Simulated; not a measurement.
**HfZnB in the AlB2 type: electron–phonon coupling and resistivity**

Wanted: the electron–phonon coupling λ, α²F(ω) and the phonon-limited resistivity of HfZnB in the AlB2 type, on meshes from cheap to dear.

Program: an electronic-structure code. Level of theory: DFT PBEsol, scalar-relativistic, plane waves, PAW; PAW set soft_1. Results are calculated unless marked as measured.

The structure was built from a prototype and need not be the compound's stable phase.

## 1. Starting point

The structure is hexagonal, space group P-6m2 (No. 187). Conventional cell: a = 3.660 Å, b = 3.660 Å, c = 3.843 Å, α = 90.00°, β = 90.00°, γ = 120.00°. Nearest to Hf lie 6 B at 2.86 Å and 6 Zn at 2.86 Å. Nearest to B lie 3 Zn at 2.11 Å and 6 Hf at 2.86 Å. Zn has 3 B at 2.11 Å and 6 Hf at 2.86 Å nearest. Farther neighbours are not listed.

As a file:

```cif
data_structure
_symmetry_space_group_name_H-M 'P-6m2'
_symmetry_Int_Tables_number 187
_cell_length_a 3.6597
_cell_length_b 3.6597
_cell_length_c 3.8427
_cell_angle_alpha 90.000
_cell_angle_beta 90.000
_cell_angle_gamma 120.000
_cell_volume 44.57
loop_
_atom_site_label
_atom_site_type_symbol
_atom_site_symmetry_multiplicity
_atom_site_Wyckoff_symbol
_atom_site_fract_x
_atom_site_fract_y
_atom_site_fract_z
_atom_site_occupancy
Hf1 Hf 1 a 0.00000 0.00000 0.00000 1
B1 B 1 d 0.33333 0.66667 0.50000 1
Zn1 Zn 1 f 0.66667 0.33333 0.50000 1
```

## 2. Rough relaxation

The start is far from rest, so a relaxation with loose thresholds does the first part.

Input file input.yaml:

```yaml
crystal:
  lattice:
    - [3.65974, 0.0, 0.0]
    - [-1.82987, 3.16943, 0.0]
    - [0.0, 0.0, 3.84273]
  atoms:
    - { symbol: Hf, position: [0.0, 0.0, 0.0] }
    - { symbol: B, position: [0.33333333, 0.66666667, 0.5] }
    - { symbol: Zn, position: [0.66666667, 0.33333333, 0.5] }
kpoints:
  mp_grid: { grid: [6, 6, 6] }
hamiltonian:
  xc: pbesol
  pseudopotentials: { kind: paw, paw: { folder: soft_1 }, xc_functional: pbe }
scf:
  occupations: { method: gaussian, width: 0.1 }
output:
  forces: true
  stress: true
  eigenvalues: true
relax:
  adjacent_minimum: "off"
  f_tol: 0.05
  max_steps: 80
  cell: { stress_tol: 0.5 }
```

The run is started by

```console
dft run input.yaml --threads 4 --pin off --max-ram 12288MiB --backend cpu --events-out ev --progress --plain --runs-dir out
```

Numbers of over 12 decimals in the logs are rounded to 6 here.

What it wrote:

```text
The last accepted step is kept in <dir> (removed where the run ends without a failure and the disk answers)
Engine: dft, aarch64-unknown-linux-gnu
Pseudopotentials: kind: paw
Pseudopotential: Hf, paw, valence charge 26, recommended cutoff 420 eV (normal), soft_1/Hf.paw
Pseudopotential: B, paw, valence charge 3, recommended cutoff 420 eV (normal), soft_1/B.paw
Pseudopotential: Zn, paw, valence charge 12, recommended cutoff 420 eV (normal), soft_1/Zn.paw
Functional definition: PBEsol
  exchange = pbesol_x
  correlation = pbesol_c
Crystal: 3 atoms, lattice volume = 44.573 Å³
Basis set: ecut = 420 eV, 877 PW (Γ), exchange–correlation on 50×50×54 points (8 copies of the dense FFT grid, shifted against one another)
Bands: 25, of which v1, the nominal top of the filled ones, is band 21 counted from 1 (20 counted from 0)
Symmetry: 12 space group operations
Space group: P-6m2 (ITA 187), of the structure as read, at distance tolerance 3.5e-5 Å
k-points: 28 of 216 (time reversal used)
Non-local potential: Hf, projectors of the file, l = 0: 3, l = 1: 2, l = 2: 2, l = 3: 3
Non-local potential: B, projectors of the file, l = 0: 2, l = 1: 2, l = 2: 1
Non-local potential: Zn, projectors of the file, l = 0: 2, l = 1: 2, l = 2: 3, l = 3: 1
PAW form: soft (Blöchl's): semilocal exchange-correlation on the pseudo side does not see the compensation charge
PAW frozen core: Hf, regenerated for the run's functional, and the local potential with it (the file was generated under x = pbe(κ = 0.804, μ = 0.219515), c = pbe(β = 0.066725))
PAW frozen core: B, regenerated for the run's functional, and the local potential with it (the file was generated under x = pbe(κ = 0.804, μ = 0.219515), c = pbe(β = 0.066725))
PAW frozen core: Zn, regenerated for the run's functional, and the local potential with it (the file was generated under x = pbe(κ = 0.804, μ = 0.219515), c = pbe(β = 0.066725))
PAW one-centre angular grid: Hf, 590 points (default); XC on 64 Gauss nodes
PAW one-centre angular grid: B, 110 points (default); XC on 64 Gauss nodes
PAW one-centre angular grid: Zn, 590 points (default); XC on 64 Gauss nodes
Initial density: superposition of atomic densities (chi_scale 0.1, normalization cell, long waves kept (reshape's long-wave potential 0.00 eV rms))
Initial wavefunctions: pseudopotential atomic-orbital guess
Functional: x = pbesol(κ = 0.804, μ = 0.123457), c = pbesol(β = 0.046)
SCF iter   1: F=—  HF=-19034.409256 eV  |F-HF|=—  |Δ(HF+E_count)|=         —  Δρ=1.46e-1  dr2=7.28e0  ethr=3.10e-3  ⟨swp⟩=5.0  Hψ=2946  notcnv=0
preconditioner: auto → Resta (q_TF=auto, 2.691 Å⁻¹)  ε∞=7.0  [insulator: Δε(μ)=0.127 eV  Ē_g=14.194 eV  σ=0.100 eV  W_gap=0.63  n_scr=20 (ndim 8)  ℏωp=34.7 eV  f_vac=0.000  D(μ)=1.27/eV (n_scr^D=8)  ε∞_Penn≈7.0]
SCF iter   2: F=—  HF=-19033.107501 eV  |F-HF|=—  |Δ(HF+E_count)|=    1.30e0  Δρ=3.64e-2  dr2=7.96e-1  ethr=3.10e-3  ⟨swp⟩=2.7  Hψ=1331  notcnv=0  defer=10
SCF iter   3: F=—  HF=-19032.893621 eV  |F-HF|=—  |Δ(HF+E_count)|=   2.14e-1  Δρ=2.05e-2  dr2=2.13e-1  ethr=1.94e-3  ⟨swp⟩=2.0  Hψ=1035  notcnv=0  defer=11
SCF iter   4: F=—  HF=-19032.848028 eV  |F-HF|=—  |Δ(HF+E_count)|=   4.56e-2  Δρ=4.86e-3  dr2=7.78e-3  ethr=5.20e-4  ⟨swp⟩=2.0  Hψ=1075  notcnv=0  defer=11
SCF iter   5: F=—  HF=-19032.849208 eV  |F-HF|=—  |Δ(HF+E_count)|=   1.18e-3  Δρ=3.69e-3  dr2=2.42e-3  ethr=1.90e-5  ⟨swp⟩=2.0  Hψ=1483  notcnv=0  defer=10
SCF iter   6: F=—  HF=-19032.848528 eV  |F-HF|=—  |Δ(HF+E_count)|=   6.80e-4  Δρ=2.24e-3  dr2=1.04e-3  ethr=5.91e-6  ⟨swp⟩=2.8  Hψ=1393  notcnv=0  defer=10
SCF iter   7: F=—  HF=-19032.848075 eV  |F-HF|=—  |Δ(HF+E_count)|=   4.53e-4  Δρ=5.96e-4  dr2=9.41e-5  ethr=2.53e-6  ⟨swp⟩=2.1  Hψ=1201  notcnv=0  defer=10
SCF iter   8: F=—  HF=-19032.848054 eV  |F-HF|=—  |Δ(HF+E_count)|=   2.07e-5  Δρ=3.42e-5  dr2=2.92e-7  ethr=2.30e-7  ⟨swp⟩=2.0  Hψ=1233  notcnv=0  defer=10
SCF iter   9: F=—  HF=-19032.848054 eV  |F-HF|=—  |Δ(HF+E_count)|=   6.88e-8  Δρ=1.17e-5  dr2=3.73e-8  ethr=2.44e-10  ⟨swp⟩=7.6  Hψ=3706  notcnv=0
SCF iter  10: F=-19032.848054 eV  HF=-19032.848054 eV  |F-HF|=2.11e-10  |Δ(HF+E_count)|=   4.49e-8  Δρ=1.79e-6  dr2=1.15e-9  ethr=9.09e-11  ⟨swp⟩=4.9  Hψ=2506  notcnv=0
SCF 1 converged in 10 iterations: F = -19032.848054 eV  dr2 = 1.15e-9
  greatest PAW one-centre occupation: 0.998 electrons in one spin orbital (limit 2), on the Hf atom at site 0 (counted from 0), in its partial waves of l = 3
relax step   1: F+E_penalty+E_count = -19032.84805410 eV  Δ(F+E_penalty+E_count) = +0.000e0 eV  max|allowed force component| = 2.467e-17 eV/Å  Δτ_max = 0.0000 Å  P = -16.369 GPa  Ω = 44.573 Å³  (10 SCF iters, dr2 threshold 1.00e-7 eV, accepted)
Crystal: 3 atoms, lattice volume = 41.089 Å³
Basis set: ecut = 420 eV, 769 PW (Γ), exchange–correlation on 50×50×54 points (8 copies of the dense FFT grid, shifted against one another)
Initial density: handed on by an earlier stage of this run
Initial wavefunctions: those handed on with the density
iter 1 solved again at ethr=1.88e-4 eV; its pass at ethr=3.10e-3 eV (dr2=7.70e-2 eV) is discarded
SCF iter   1: F=—  HF=-19033.187275 eV  |F-HF|=—  |Δ(HF+E_count)|=         —  Δρ=1.48e-2  dr2=7.86e-2  ethr=1.88e-4  ⟨swp⟩=2.0  Hψ=4314  notcnv=0
preconditioner: auto → Kerker (q_TF=auto, 2.727 Å⁻¹)  [metal: Δε(μ)=0.084 eV  Ē_g=15.189 eV  σ=0.100 eV  W_gap=0.41  n_scr=20 (ndim 8)  ℏωp=36.2 eV  f_vac=0.000  D(μ)=0.77/eV (n_scr^D=2)]
SCF iter   2: F=—  HF=-19033.170447 eV  |F-HF|=—  |Δ(HF+E_count)|=   1.68e-2  Δρ=4.99e-3  dr2=6.93e-3  ethr=1.88e-4  ⟨swp⟩=2.0  Hψ=1088  notcnv=0
SCF iter   3: F=—  HF=-19033.166781 eV  |F-HF|=—  |Δ(HF+E_count)|=   3.67e-3  Δρ=2.67e-3  dr2=4.73e-3  ethr=1.69e-5  ⟨swp⟩=2.0  Hψ=1247  notcnv=0
SCF iter   4: F=—  HF=-19033.165980 eV  |F-HF|=—  |Δ(HF+E_count)|=   8.01e-4  Δρ=1.38e-3  dr2=6.97e-4  ethr=1.15e-5  ⟨swp⟩=2.0  Hψ=951  notcnv=0
SCF iter   5: F=—  HF=-19033.166087 eV  |F-HF|=—  |Δ(HF+E_count)|=   1.07e-4  Δρ=5.22e-4  dr2=9.55e-5  ethr=1.70e-6  ⟨swp⟩=2.0  Hψ=1155  notcnv=0
SCF iter   6: F=—  HF=-19033.165995 eV  |F-HF|=—  |Δ(HF+E_count)|=   9.19e-5  Δρ=1.55e-4  dr2=9.50e-6  ethr=2.33e-7  ⟨swp⟩=2.2  Hψ=1300  notcnv=0
SCF iter   7: F=—  HF=-19033.165993 eV  |F-HF|=—  |Δ(HF+E_count)|=   2.07e-6  Δρ=5.43e-5  dr2=1.40e-6  ethr=2.32e-8  ⟨swp⟩=2.0  Hψ=1029  notcnv=0
SCF iter   8: F=-19033.165993 eV  HF=-19033.165993 eV  |F-HF|=9.11e-8  |Δ(HF+E_count)|=   2.28e-7  Δρ=1.30e-5  dr2=1.20e-7  ethr=7.32e-10  ⟨swp⟩=8.5  Hψ=4064  notcnv=0
SCF 2 converged in 8 iterations: F = -19033.165993 eV  dr2 = 1.20e-7
relax step   2: F+E_penalty+E_count = -19033.16599282 eV  Δ(F+E_penalty+E_count) = -3.179e-1 eV  max|allowed force component| = 9.252e-17 eV/Å  Δτ_max = 0.0000 Å  P = -7.006 GPa  Ω = 41.089 Å³  energy of the carried Pulay correction = +1.721e-3 eV  (8 SCF iters, dr2 threshold 3.00e-7 eV, accepted)
Crystal: 3 atoms, lattice volume = 38.741 Å³
Basis set: ecut = 420 eV, 743 PW (Γ), exchange–correlation on 50×50×54 points (8 copies of the dense FFT grid, shifted against one another)
iter 1 solved again at ethr=9.99e-5 eV; its pass at ethr=3.10e-3 eV (dr2=4.09e-2 eV) is discarded
SCF iter   1: F=—  HF=-19033.236042 eV  |F-HF|=—  |Δ(HF+E_count)|=         —  Δρ=1.07e-2  dr2=4.15e-2  ethr=9.99e-5  ⟨swp⟩=2.0  Hψ=5196  notcnv=0
preconditioner: auto → Kerker (q_TF=auto, 2.754 Å⁻¹)  [metal: Δε(μ)=0.011 eV  Ē_g=15.431 eV  σ=0.100 eV  W_gap=0.06  n_scr=20 (ndim 8)  ℏωp=37.3 eV  f_vac=0.000  D(μ)=1.18/eV (n_scr^D=8)]
SCF iter   2: F=—  HF=-19033.227240 eV  |F-HF|=—  |Δ(HF+E_count)|=   8.80e-3  Δρ=3.78e-3  dr2=4.58e-3  ethr=9.99e-5  ⟨swp⟩=2.0  Hψ=1082  notcnv=0
SCF iter   3: F=—  HF=-19033.225106 eV  |F-HF|=—  |Δ(HF+E_count)|=   2.13e-3  Δρ=2.21e-3  dr2=3.21e-3  ethr=1.12e-5  ⟨swp⟩=2.0  Hψ=1186  notcnv=0
SCF iter   4: F=—  HF=-19033.224446 eV  |F-HF|=—  |Δ(HF+E_count)|=   6.61e-4  Δρ=1.31e-3  dr2=3.20e-4  ethr=7.84e-6  ⟨swp⟩=2.0  Hψ=953  notcnv=0  defer=1
SCF iter   5: F=—  HF=-19033.224561 eV  |F-HF|=—  |Δ(HF+E_count)|=   1.15e-4  Δρ=4.54e-4  dr2=4.34e-5  ethr=7.81e-7  ⟨swp⟩=2.0  Hψ=1255  notcnv=0  defer=1
SCF iter   6: F=—  HF=-19033.224535 eV  |F-HF|=—  |Δ(HF+E_count)|=   2.59e-5  Δρ=1.89e-4  dr2=1.03e-5  ethr=1.06e-7  ⟨swp⟩=3.2  Hψ=1562  notcnv=0  defer=1
SCF iter   7: F=—  HF=-19033.224534 eV  |F-HF|=—  |Δ(HF+E_count)|=   1.08e-6  Δρ=1.82e-4  dr2=6.38e-6  ethr=2.52e-8  ⟨swp⟩=2.1  Hψ=1175  notcnv=0  defer=1
SCF iter   8: F=—  HF=-19033.224533 eV  |F-HF|=—  |Δ(HF+E_count)|=   9.16e-7  Δρ=6.09e-5  dr2=7.81e-7  ethr=1.56e-8  ⟨swp⟩=2.0  Hψ=856  notcnv=0  defer=1
SCF iter   9: F=-19033.224533 eV  HF=-19033.224533 eV  |F-HF|=4.24e-8  |Δ(HF+E_count)|=   1.57e-7  Δρ=1.24e-5  dr2=2.80e-8  ethr=7.32e-10  ⟨swp⟩=9.5  Hψ=4303  notcnv=0
SCF 3 converged in 9 iterations: F = -19033.224533 eV  dr2 = 2.80e-8
relax step   3: F+E_penalty+E_count = -19033.22453256 eV  Δ(F+E_penalty+E_count) = -5.854e-2 eV  max|allowed force component| = 4.318e-17 eV/Å  Δτ_max = 0.0000 Å  P = +1.803 GPa  Ω = 38.741 Å³  energy of the carried Pulay correction = +2.953e-3 eV  (9 SCF iters, dr2 threshold 3.00e-7 eV, accepted)
[...]
relax step   4: F+E_penalty+E_count = -19033.23023696 eV  Δ(F+E_penalty+E_count) = -5.704e-3 eV  max|allowed force component| = 9.560e-17 eV/Å  Δτ_max = 0.0000 Å  P = +0.050 GPa  Ω = 39.182 Å³  energy of the carried Pulay correction = +2.719e-3 eV  (7 SCF iters, dr2 threshold 3.00e-7 eV, accepted)
Basis set: ecut = 420 eV, 761 PW (Γ), exchange–correlation on 48×48×48 points (8 copies of the dense FFT grid, shifted against one another)
Initial wavefunctions: pseudopotential atomic-orbital guess (no wavefunctions were taken with the density)
iter 1 solved again at ethr=8.03e-8 eV; its pass at ethr=3.10e-3 eV (dr2=3.29e-5 eV) is discarded
SCF iter   1: F=—  HF=-19033.228145 eV  |F-HF|=—  |Δ(HF+E_count)|=         —  Δρ=2.05e-4  dr2=4.25e-6  ethr=8.03e-8  ⟨swp⟩=3.9  Hψ=5340  notcnv=0
preconditioner: auto → Kerker (q_TF=auto, 2.749 Å⁻¹)  [metal: Δε(μ)=0.058 eV  Ē_g=15.469 eV  σ=0.100 eV  W_gap=0.31  n_scr=20 (ndim 8)  ℏωp=37.0 eV  f_vac=0.000  D(μ)=0.96/eV (n_scr^D=8)]
SCF iter   2: F=—  HF=-19033.228155 eV  |F-HF|=—  |Δ(HF+E_count)|=   1.05e-5  Δρ=3.14e-4  dr2=1.81e-5  ethr=1.04e-8  ⟨swp⟩=2.8  Hψ=1345  notcnv=0
SCF iter   3: F=—  HF=-19033.228146 eV  |F-HF|=—  |Δ(HF+E_count)|=   9.40e-6  Δρ=6.20e-5  dr2=7.39e-7  ethr=1.04e-8  ⟨swp⟩=2.0  Hψ=1157  notcnv=0
SCF iter   4: F=—  HF=-19033.228143 eV  |F-HF|=—  |Δ(HF+E_count)|=   2.98e-6  Δρ=1.75e-5  dr2=1.20e-7  ethr=1.80e-9  ⟨swp⟩=2.1  Hψ=1003  notcnv=0
SCF iter   5: F=—  HF=-19033.228143 eV  |F-HF|=—  |Δ(HF+E_count)|=   9.64e-8  Δρ=2.24e-5  dr2=6.11e-8  ethr=2.93e-10  ⟨swp⟩=2.1  Hψ=1166  notcnv=0
SCF iter   6: F=—  HF=-19033.228143 eV  |F-HF|=—  |Δ(HF+E_count)|=   6.12e-8  Δρ=5.89e-6  dr2=5.54e-9  ethr=1.49e-10  ⟨swp⟩=2.2  Hψ=1278  notcnv=0
SCF iter   7: F=-19033.228143 eV  HF=-19033.228143 eV  |F-HF|=1.42e-10  |Δ(HF+E_count)|=   3.00e-9  Δρ=6.62e-7  dr2=1.80e-10  ethr=7.32e-12  ⟨swp⟩=5.9  Hψ=3218  notcnv=0
SCF 5 converged in 7 iterations: F = -19033.228143 eV  dr2 = 1.80e-10
relax step   5: F+E_penalty+E_count = -19033.22814290 eV  Δ(F+E_penalty+E_count) = +2.094e-3 eV  max|allowed force component| = 1.557e-16 eV/Å  Δτ_max = 0.0000 Å  P = +0.015 GPa  Ω = 39.182 Å³  stress off target by 1.78e-1 GPa  SCF on the basis re-selected at this cell (its energy is not comparable with the rows above)  (7 SCF iters)
basis re-selected at this cell: Δ(F+E_penalty+E_count) = +2.094e-3 eV, ΔP = -0.035 GPa vs the last step (what re-selecting the basis moved, of the pressure what is left beyond the Pulay correction that the steps carried, after the strain that the cell walked since its last selection, with what the two solves' SCF thresholds leave and, on support functions, any second-order correction that the steps lacked; it is no measure of the basis error at this ecutwfc). The dense FFT grid was sized anew with the basis: this SCF ran on 24×24×24 points, the steps before it on 25×25×27, so part of this shift can come from that change (see relax.cell in the input reference). [rest of the remark cut]
SCF converged after 7 iterations
Free energy (F): -19033.228143 eV
Harris-Foulkes:  -19033.228143 eV  (|F-HF|=1.42e-10)
Internal energy: -19033.223331 eV  (E = F + TS)
E sigma→0 (E₀):  -19033.225737 eV
Entropy (-TS):   -0.004812 eV (-1.604 meV/atom)
Fermi energy:    16.020405 eV
--- Per-component energies (eV) ---
  E_band       = 82.133017
  E_kinetic    = 606.367396
  E_local      = -8198.587836  (includes V_loc(G=0)·N_el)
  E_nonlocal   = 887.036169
  E_hartree    = 3805.058791
  E_xc         = -376.955470
  E_vxc        = -347.210155  (∫ρ·V_xc dr)
  E_paw        = -9506.039580  (= ΣΔE_a)
  E_vpaw       = -475.590093  (= ΣTr[D̂ρ^β])
  E_aug_tail   = -0.000176  (compensation charges beyond the density's cutoff)
  E_ewald      = -6252.165748
  E_core_change = 2.063123  (= ΣΔE_core)
  E_smearing   = -0.004812  (= −TS)
  E_closure    = -0.000000  (closes the sum)
  Σ components = -19033.228143   (vs F -19033.228143, Δ=0.00e0)
--- Forces (eV/Å), atoms counted from 1 ---
  atom   1  Hf    -0.00000000     0.00000000     0.00000000
  atom   2  B     -0.00000000     0.00000000     0.00000000
  atom   3  Zn     0.00000000    -0.00000000     0.00000000
  max |Σ_I F_I| component: 8.79e-17 eV/Å
--- Stress (GPa, compression-positive) ---
        0.112087       0.000000       0.000000
        0.000000       0.112087       0.000000
        0.000000       0.000000      -0.178085
  P = ⅓ Tr σ = 0.0154 GPa (0.154 kbar)
--- Band table (eV; the first three rows and the last of 28) ---
  k-point 0: bands = [... 17 lower, 15.1413, 15.1413, 15.3843, 16.3916, 19.6533, 19.6533, 20.2598, 21.2095]
  k-point 1: bands = [... 17 lower, 13.8904, 15.4758, 15.4758, 17.3206, 18.6000, 18.6000, 20.5943, 21.3427]
  k-point 2: bands = [... 17 lower, 11.6575, 16.4174, 16.4174, 17.5687, 17.5687, 18.8710, 19.8502, 19.8502]
  k-point 27: bands = [... 17 lower, 10.4436, 13.4322, 14.1128, 14.7866, 19.9310, 21.1961, 21.5941, 22.3103]
--- Relaxed structure (4 steps of the walk, 4 accepted, 1 SCFs on fresh bases) ---
  F+E_penalty+E_count = -19033.22814290 eV   max|allowed force component| = 1.557e-16 eV/Å   (the final SCF, on the basis selected at the relaxed cell)
  cell:  # Å, volume = 39.1822 Å³
    - [3.586631, 0, 0.0]
    - [-1.793315, 3.106113, 0.0]
    - [0.0, 0.0, 3.517105]
  atoms:
    - { symbol: Hf, position: [0, 0, 0.0] }
    - { symbol: B, position: [0.333333, 0.666667, 0.5] }
    - { symbol: Zn, position: [0.666667, 0.333333, 0.5] }
```

Wall time 5.5 s (4 threads of Arm Neoverse V2, shared host); peak memory 0.39 GiB; 19 s of CPU time.

The steps of the relaxation:

```
step  energy less that of the first step (eV)  largest force component (eV/Å)  pressure (GPa)  volume (Å³)
   1                                   0.0000                          0.0000          -16.37        44.57
   2                                  -0.3179                          0.0000           -7.01        41.09
   3                                  -0.3765                          0.0000            1.80        38.74
   4                                  -0.3822                          0.0000            0.05        39.18
  5*                                  -0.3801                          0.0000            0.02        39.18
```

Relaxation steps marked * repeat the geometry before them on a plane-wave basis chosen anew for their cell, so energy and pressure can jump there.

Forces are held to the 12 operations that the run works with; a distortion that breaks them can't arise in this run.

```
conventional cell, symmetrised  before  after   change
                         a (Å)   3.660  3.587   -2.0 %
                         b (Å)   3.660  3.587   -2.0 %
                         c (Å)   3.843  3.517   -8.5 %
              volume (Å³/atom)   14.86  13.06  -12.1 %
```

The relaxed structure:

```
Hf B Zn
1.0
     3.58663    0.00000    0.00000
    -1.79332    3.10611    0.00000
     0.00000    0.00000    3.51711
Hf B Zn
1 1 1
Direct
  0.00000 0.00000 0.00000
  0.33333 0.66667 0.50000
  0.66667 0.33333 0.50000
```

This step gave:

| Item | Value |
| --- | --- |
| pressure | 0.01536 GPa |
| volume per atom | 13.06 Å³/atom |
| metallic on mesh | yes |
| gap on the k-mesh | 0 eV |

The largest force is now zero by symmetry and the largest stress component 0.18 GPa.

## 3. Relaxing cell and atoms

Lattice constant and positions set the bands and the force constants, so the cell is relaxed first.

input.yaml, the sections that differ from step 2:

```yaml
crystal:
  lattice:
    - [3.5866305387, 0.0, 0.0]
    - [-1.7933152693, 3.1061131605, 0.0]
    - [0.0, 0.0, 3.5171052945]
  atoms:
    - { symbol: Hf, position: [0.0, 0.0, 0.0] }
    - { symbol: B, position: [0.3333333333, 0.6666666667, 0.5] }
    - { symbol: Zn, position: [0.6666666667, 0.3333333333, 0.5] }
kpoints:
  mp_grid: { grid: [9, 9, 8] }
relax:
  adjacent_minimum: "off"
  f_tol: 0.005
  max_steps: 80
  cell: { stress_tol: 0.05 }
# hamiltonian, scf, output: as in step 2
```

What it wrote:

```text
[the first part of the log is left out]
  E_paw        = -9506.035473  (= ΣΔE_a)
  E_vpaw       = -475.576891  (= ΣTr[D̂ρ^β])
  E_aug_tail   = -0.000176  (compensation charges beyond the density's cutoff)
  E_ewald      = -6252.165748
  E_core_change = 2.063123  (= ΣΔE_core)
  E_smearing   = -0.004468  (= −TS)
  E_closure    = -0.000000  (closes the sum)
  Σ components = -19033.222726   (vs F -19033.222726, Δ=0.00e0)
[...]
--- Stress (GPa, compression-positive) ---
       -0.013151      -0.000000       0.000000
       -0.000000      -0.013151       0.000000
        0.000000       0.000000       0.030908
  P = ⅓ Tr σ = 0.0015 GPa (0.015 kbar)
--- Band table (eV; the first three rows and the last of 60) ---
[...]
--- Relaxed structure (1 steps of the walk, 1 accepted, 1 SCFs on fresh bases) ---
[...]
cell:  # Å, volume = 39.1822 Å³
    - [3.586631, -2.8867606467466264e-11, 0.0]
    - [-1.793315, 3.106113, 0.0]
    - [0.0, 0.0, 3.5171052945]
  atoms:
    - { symbol: Hf, position: [0.0, 0.0, 0.0] }
    - { symbol: B, position: [0.333333, 0.666667, 0.5] }
    - { symbol: Zn, position: [0.666667, 0.333333, 0.5] }
```

The job ended after 3.7 s (4 threads; peak memory 0.42 GiB; 13 s of CPU time).

Little changed from the start: no atom moved by 0.005 Å and no cell edge by 0.1 %.

This step gave:

```yaml
pressure: 0.001535 GPa
```

The largest force is now zero by symmetry and the largest stress component 0.031 GPa.

(Continued in part 2 of 4.)

[Logs are printed without paths, hosts, clocks, repeated set-up lines and the standing remarks that a program may print on its own settings, such as how far it seeks lower states.]

[Hosts, paths, dates, database ids (printed as entryN), source tags and the programs' standing remarks are cut or masked in the printed files.]
